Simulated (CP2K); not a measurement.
# Core excitations of mercaptoethylene, part 2 of 3

Where do the core excitations of mercaptoethylene lie (S L₂,₃ and C K edges), and which settings decide that?

CP2K 2026.2; core excitations of mercaptoethylene by linear-response TDDFT with core-valence separation.

So far. Step 2 (Geometry): The optimisation converged. Bond lengths (Å): C1–C2 1.340, C2–S3 1.754, C–H 1.089 to 1.093, S–H 1.353. Step 4 (GW2X correction, S L₂,₃ edge): The lowest line over the strength cut lies at 164.39 eV, against 162.25 eV (PBEh(45%), aug-cc-pVTZ).

**5. C K edge, PBEh(45%), aug-cc-pVTZ**

Level of this step: core excitations by linear-response TDDFT with core-valence separation, all-electron GAPW, PBEh(45%) (CP2K).

One atom of each bonding pattern is excited: C1 (bonded to C and 2 H) and C2 (bonded to C, S and H).

Input file run.inp:

```
&GLOBAL
  PROJECT mol
  RUN_TYPE ENERGY
  PRINT_LEVEL LOW
  PREFERRED_DIAG_LIBRARY SCALAPACK
&END GLOBAL
&FORCE_EVAL
  &DFT
    BASIS_SET_FILE_NAME EMSL_BASIS_SETS
    POTENTIAL_FILE_NAME POTENTIAL
    AUTO_BASIS RI_XAS MEDIUM
    CHARGE 0
    &MGRID
      CUTOFF 300
      REL_CUTOFF 50
      NGRIDS 5
    &END MGRID
    &QS
      METHOD GAPW
    &END QS
    &POISSON
      PERIODIC NONE
      PSOLVER WAVELET
    &END POISSON
    &SCF
      SCF_GUESS ATOMIC
      EPS_SCF 1.0E-07
      MAX_SCF 60
    &END SCF
    &XC
      &XC_FUNCTIONAL
        &HYB_GGA_XC_PBEH
          _BETA 0.45
        &END HYB_GGA_XC_PBEH
      &END XC_FUNCTIONAL
      &HF
        FRACTION 0.45
        &MEMORY
          MAX_MEMORY 4800
        &END MEMORY
      &END HF
    &END XC
    &XAS_TDP
      &DONOR_STATES
        DEFINE_EXCITED BY_INDEX
        ATOM_LIST 1 2
        STATE_TYPES 1s 1s
        N_SEARCH 7
        LOCALIZE
      &END DONOR_STATES
      TAMM_DANCOFF T
      N_EXCITED 30
      GRID C 150 200
      &KERNEL
        RI_REGION 3
        &XC_FUNCTIONAL
          &HYB_GGA_XC_PBEH
            _BETA 0.45
          &END HYB_GGA_XC_PBEH
        &END XC_FUNCTIONAL
        &EXACT_EXCHANGE
          FRACTION 0.45
        &END EXACT_EXCHANGE
      &END KERNEL
    &END XAS_TDP
    &LOCALIZE
    &END LOCALIZE
  &END DFT
  &SUBSYS
    &CELL
      ABC 12 12 12
      PERIODIC NONE
    &END CELL
    &TOPOLOGY
      &CENTER_COORDINATES
      &END CENTER_COORDINATES
    &END TOPOLOGY
    &COORD
      C    -0.859191    0.393183   -0.068731
      C     0.023655   -0.614704   -0.046425
      S     1.764043   -0.546893    0.162902
      H    -0.560653    1.434773    0.047559
      H    -1.918888    0.184434   -0.209482
      H    -0.311375   -1.647975   -0.166567
      H     1.862409    0.797182    0.280743
    &END COORD
    &KIND C
      BASIS_SET aug-cc-pVTZ
      POTENTIAL ALL
    &END KIND
    &KIND S
      BASIS_SET aug-cc-pVTZ
      POTENTIAL ALL
    &END KIND
    &KIND H
      BASIS_SET aug-cc-pVTZ
      POTENTIAL ALL
    &END KIND
  &END SUBSYS
&END FORCE_EVAL
```

The run is started by

```sh
$ OMP_NUM_THREADS=2 cp2k.psmp -i run.inp -o run.out
```

Numbers of over 12 decimals in the logs are rounded to 6 here.

The program printed:

```text
 [... SCF ...]
 Total energy:                                              -476.624864
 [...]
  # Start of calculations for donor state of type 1s for atom   1 of kind C
    The following localized MO(s) have been associated with the donor state(s)
    based on the overlap with the components of a minimal STO basis:
                                             Spin   MO index     overlap(sum)
                                                1          3          1.01213
[...]
Mulliken population analysis retricted to the associated MO(s) yields:
                                                  Spin  MO index     charge
                                                     1         2      1.010
    Calculations done:
    First singlet XAS excitation energy (eV):                281.558199
  !===========================================================================!
  !     End of TDDFPT driven X-rays absorption spectroscopy calculations      !
  !===========================================================================!
 ENERGY| Total FORCE_EVAL ( QS ) energy [hartree]           -476.624864
```

It took 93 s on 2 threads of Arm Neoverse V1, shared host; peak memory 3.1 GiB; 2.8 min of CPU time.

234 basis functions. The leading line of an atom is its first one with 35 % of the strongest within 2.5 eV of its lowest line over the strength cut. The first lines with a strength over 0.0015, states within 0.01 eV together:

```csv
atom,energy (eV),states,"strength, one atom"
C1 (bonded to C and 2 H),280.69,1,0.0487
,283.60,1,0.0086
,283.94,1,0.0158
,284.79,1,0.0017
,285.23,1,0.0076
,285.42,1,0.0060
,286.00,1,0.0016
"C2 (bonded to C, S and H)",281.56,1,0.0568
,284.09,1,0.0311
,284.80,1,0.0166
,285.30,1,0.0022
,285.84,1,0.0020
,286.55,1,0.0020
,286.99,1,0.0063
```

On this uncorrected scale the thresholds (GW2X ionisation energy less its shift, from the run below) lie at C1 285.8 and C2 287.0 eV; lines above them are discretised continuum.

Broadened with Gaussians of full width 0.5 eV, alike atoms added (oscillator strength per eV; rows of zeros left out):

```
E (eV)    sum     C1     C2
280.00  0.001  0.001  0.000
280.25  0.011  0.011  0.000
280.50  0.062  0.062  0.000
280.75  0.087  0.087  0.000
281.00  0.035  0.031  0.003
281.25  0.040  0.003  0.037
281.50  0.102  0.000  0.102
281.75  0.071  0.000  0.071
282.00  0.012  0.000  0.012
282.25  0.001  0.000  0.001
283.25  0.004  0.004  0.000
283.50  0.019  0.018  0.001
283.75  0.048  0.033  0.016
284.00  0.084  0.031  0.053
284.25  0.057  0.011  0.046
284.50  0.025  0.004  0.021
284.75  0.036  0.005  0.031
285.00  0.033  0.011  0.021
285.25  0.030  0.022  0.007
285.50  0.021  0.017  0.004
285.75  0.011  0.007  0.004
286.00  0.013  0.009  0.003
286.25  0.020  0.018  0.003
286.50  0.022  0.015  0.007
286.75  0.021  0.009  0.011
287.00  0.022  0.006  0.016
287.25  0.023  0.006  0.018
287.50  0.024  0.007  0.017
287.75  0.013  0.005  0.008
288.00  0.007  0.004  0.003
288.25  0.007  0.003  0.004
288.50  0.006  0.003  0.003
288.75  0.004  0.002  0.002
289.00  0.012  0.009  0.003
289.25  0.020  0.016  0.004
289.50  0.012  0.009  0.003
289.75  0.015  0.014  0.001
290.00  0.027  0.026  0.001
290.25  0.031  0.028  0.003
290.50  0.037  0.031  0.006
290.75  0.050  0.037  0.013
291.00  0.051  0.022  0.029
291.25  0.034  0.005  0.029
```

**6. GW2X correction, C K edge**

Changed: GW2X switched on. The orbitals of the earlier run with this functional and basis are copied in, so most of the SCF is skipped.

run.inp: that of step 5 with these lines changed.

```diff
@@ -25,3 +25,3 @@
     &SCF
-      SCF_GUESS ATOMIC
+      SCF_GUESS RESTART
       EPS_SCF 1.0E-07
@@ -64,2 +64,4 @@
       &END KERNEL
+      &GW2X
+      &END GW2X
     &END XAS_TDP
```

The program printed:

```text
 [... SCF ...]
 Total energy:                                              -476.624864
 [...]
  # Start of calculations for donor state of type 1s for atom   1 of kind C
    The following localized MO(s) have been associated with the donor state(s)
    based on the overlap with the components of a minimal STO basis:
                                             Spin   MO index     overlap(sum)
                                                1          3          1.01213
[...]
4                        0.000008
      Final GW2X shift for this donor MO (eV):   4.135814
    Calculations done:
    First singlet XAS excitation energy (eV):                285.694003
    Ionization potentials for XPS (GW2X):                    291.090654
  !===========================================================================!
  !     End of TDDFPT driven X-rays absorption spectroscopy calculations      !
  !===========================================================================!
 ENERGY| Total FORCE_EVAL ( QS ) energy [hartree]           -475.602496
```

Run time: 45 s. Hardware: 2 threads; peak memory 3.4 GiB; 79 s of CPU time.

The closing ENERGY line (-475.602 Ha) differs from the SCF total energy (-476.625 Ha); it is printed after the GW2X step and isn't used here.

Against PBEh(45%) in aug-cc-pVTZ, the leading lines move by +4.36 eV (C1, to 285.05) and +4.13 eV (C2, to 285.69).

```
atom  GW2X shift (eV)  core ionisation energy (eV)  leading line (eV)  term value (eV)
  C1             4.36                       290.18             285.05             5.13
  C2             4.14                       291.09             285.69             5.40
```

**7. Another functional, S L₂,₃ edge**

Changed: functional from PBEh(45%) to PBEh(60%).

Input file run.inp:

```
&GLOBAL
  PROJECT mol
  RUN_TYPE ENERGY
  PRINT_LEVEL LOW
  PREFERRED_DIAG_LIBRARY SCALAPACK
&END GLOBAL
&FORCE_EVAL
  &DFT
    BASIS_SET_FILE_NAME EMSL_BASIS_SETS
    POTENTIAL_FILE_NAME POTENTIAL
    AUTO_BASIS RI_XAS MEDIUM
    CHARGE 0
    &MGRID
      CUTOFF 300
      REL_CUTOFF 50
      NGRIDS 5
    &END MGRID
    &QS
      METHOD GAPW
    &END QS
    &POISSON
      PERIODIC NONE
      PSOLVER WAVELET
    &END POISSON
    &SCF
      SCF_GUESS ATOMIC
      EPS_SCF 1.0E-07
      MAX_SCF 60
    &END SCF
    &RELATIVISTIC
      METHOD ZORA
      ZORA_TYPE MP
      TRANSFORMATION ATOM
    &END RELATIVISTIC
    &XC
      &XC_FUNCTIONAL
        &HYB_GGA_XC_PBEH
          _BETA 0.60
        &END HYB_GGA_XC_PBEH
      &END XC_FUNCTIONAL
      &HF
        FRACTION 0.6
        &MEMORY
          MAX_MEMORY 4800
        &END MEMORY
      &END HF
    &END XC
    &XAS_TDP
      &DONOR_STATES
        DEFINE_EXCITED BY_INDEX
        ATOM_LIST 3
        STATE_TYPES 2p
        N_SEARCH 7
        LOCALIZE
      &END DONOR_STATES
      TAMM_DANCOFF T
      N_EXCITED 16
      EXCITATIONS RCS_SINGLET
      EXCITATIONS RCS_TRIPLET
      SOC
      GRID S 150 200
      &KERNEL
        RI_REGION 3
        &XC_FUNCTIONAL
          &HYB_GGA_XC_PBEH
            _BETA 0.60
          &END HYB_GGA_XC_PBEH
        &END XC_FUNCTIONAL
        &EXACT_EXCHANGE
          FRACTION 0.6
        &END EXACT_EXCHANGE
      &END KERNEL
    &END XAS_TDP
    &LOCALIZE
    &END LOCALIZE
  &END DFT
  &SUBSYS
    &CELL
      ABC 12 12 12
      PERIODIC NONE
    &END CELL
    &TOPOLOGY
      &CENTER_COORDINATES
      &END CENTER_COORDINATES
    &END TOPOLOGY
    &COORD
      C    -0.859191    0.393183   -0.068731
      C     0.023655   -0.614704   -0.046425
      S     1.764043   -0.546893    0.162902
      H    -0.560653    1.434773    0.047559
      H    -1.918888    0.184434   -0.209482
      H    -0.311375   -1.647975   -0.166567
      H     1.862409    0.797182    0.280743
    &END COORD
    &KIND C
      BASIS_SET aug-cc-pVTZ
      POTENTIAL ALL
    &END KIND
    &KIND S
      BASIS_SET aug-cc-pVTZ
      POTENTIAL ALL
    &END KIND
    &KIND H
      BASIS_SET aug-cc-pVTZ
      POTENTIAL ALL
    &END KIND
  &END SUBSYS
&END FORCE_EVAL
```

The program printed:

```text
 [... SCF ...]
 Total energy:                                              -478.208081
 [...]
  # Start of calculations for donor state of type 2p for atom   3 of kind S
    The following localized MO(s) have been associated with the donor state(s)
    based on the overlap with the components of a minimal STO basis:
                                             Spin   MO index     overlap(sum)
                                                1          5          1.56593
[...]
1         7      1.001
    Calculations done:
    First singlet XAS excitation energy (eV):                164.937526
    First triplet XAS excitation energy (eV):                164.147456
    First SOC XAS excitation energy (eV):                    163.992140
  !===========================================================================!
  !     End of TDDFPT driven X-rays absorption spectroscopy calculations      !
  !===========================================================================!
 ENERGY| Total FORCE_EVAL ( QS ) energy [hartree]           -478.208081
```

The job ended after 97 s (2 threads; peak memory 3 GiB).

The lowest line over the strength cut lies at 164.69 eV, against 162.25 eV (PBEh(45%), aug-cc-pVTZ).

**8. Another basis, S L₂,₃ edge**

Changed: basis from aug-cc-pVTZ to aug-cc-pVDZ.

Input file run.inp:

```
&GLOBAL
  PROJECT mol
  RUN_TYPE ENERGY
  PRINT_LEVEL LOW
  PREFERRED_DIAG_LIBRARY SCALAPACK
&END GLOBAL
&FORCE_EVAL
  &DFT
    BASIS_SET_FILE_NAME EMSL_BASIS_SETS
    POTENTIAL_FILE_NAME POTENTIAL
    AUTO_BASIS RI_XAS MEDIUM
    CHARGE 0
    &MGRID
      CUTOFF 300
      REL_CUTOFF 50
      NGRIDS 5
    &END MGRID
    &QS
      METHOD GAPW
    &END QS
    &POISSON
      PERIODIC NONE
      PSOLVER WAVELET
    &END POISSON
    &SCF
      SCF_GUESS ATOMIC
      EPS_SCF 1.0E-07
      MAX_SCF 60
    &END SCF
    &RELATIVISTIC
      METHOD ZORA
      ZORA_TYPE MP
      TRANSFORMATION ATOM
    &END RELATIVISTIC
    &XC
      &XC_FUNCTIONAL
        &HYB_GGA_XC_PBEH
          _BETA 0.45
        &END HYB_GGA_XC_PBEH
      &END XC_FUNCTIONAL
      &HF
        FRACTION 0.45
        &MEMORY
          MAX_MEMORY 4800
        &END MEMORY
      &END HF
    &END XC
    &XAS_TDP
      &DONOR_STATES
        DEFINE_EXCITED BY_INDEX
        ATOM_LIST 3
        STATE_TYPES 2p
        N_SEARCH 7
        LOCALIZE
      &END DONOR_STATES
      TAMM_DANCOFF T
      N_EXCITED 16
      EXCITATIONS RCS_SINGLET
      EXCITATIONS RCS_TRIPLET
      SOC
      GRID S 150 200
      &KERNEL
        RI_REGION 3
        &XC_FUNCTIONAL
          &HYB_GGA_XC_PBEH
            _BETA 0.45
          &END HYB_GGA_XC_PBEH
        &END XC_FUNCTIONAL
        &EXACT_EXCHANGE
          FRACTION 0.45
        &END EXACT_EXCHANGE
      &END KERNEL
    &END XAS_TDP
    &LOCALIZE
    &END LOCALIZE
  &END DFT
  &SUBSYS
    &CELL
      ABC 12 12 12
      PERIODIC NONE
    &END CELL
    &TOPOLOGY
      &CENTER_COORDINATES
      &END CENTER_COORDINATES
    &END TOPOLOGY
    &COORD
      C    -0.859191    0.393183   -0.068731
      C     0.023655   -0.614704   -0.046425
      S     1.764043   -0.546893    0.162902
      H    -0.560653    1.434773    0.047559
      H    -1.918888    0.184434   -0.209482
      H    -0.311375   -1.647975   -0.166567
      H     1.862409    0.797182    0.280743
    &END COORD
    &KIND C
      BASIS_SET aug-cc-pVDZ
      POTENTIAL ALL
    &END KIND
    &KIND S
      BASIS_SET aug-cc-pVDZ
      POTENTIAL ALL
    &END KIND
    &KIND H
      BASIS_SET aug-cc-pVDZ
      POTENTIAL ALL
    &END KIND
  &END SUBSYS
&END FORCE_EVAL
```

The program printed:

```text
 [... SCF ...]
 Total energy:                                              -478.165389
 [...]
  # Start of calculations for donor state of type 2p for atom   3 of kind S
    The following localized MO(s) have been associated with the donor state(s)
    based on the overlap with the components of a minimal STO basis:
                                             Spin   MO index     overlap(sum)
                                                1          5          1.53351
[...]
1         7      1.000
    Calculations done:
    First singlet XAS excitation energy (eV):                164.032240
    First triplet XAS excitation energy (eV):                163.854729
    First SOC XAS excitation energy (eV):                    163.489050
  !===========================================================================!
  !     End of TDDFPT driven X-rays absorption spectroscopy calculations      !
  !===========================================================================!
 ENERGY| Total FORCE_EVAL ( QS ) energy [hartree]           -478.165389
```

Elapsed: 42 s, on 2 threads; peak memory 1.2 GiB.

The lowest line over the strength cut lies at 163.66 eV, against 162.25 eV (PBEh(45%), aug-cc-pVTZ).

```csv
atom,energy (eV),states,"strength, one atom"
S3 (bonded to C and H),163.66,1,0.0018
,163.92,1,0.0012
,164.74,1,0.0014
,164.93,1,0.0016
```

(Part 2 of 3 ends here.)

[Banner, clock and machine lines of the logs are left out without a mark of their own.]

[Logs are printed without paths, hosts, clocks, repeated set-up lines and the standing remarks that a program may print on its own settings, such as how far it seeks lower states.]

[Hosts, paths, dates, database ids (printed as entryN), source tags and the programs' standing remarks are cut or masked in the printed files.]
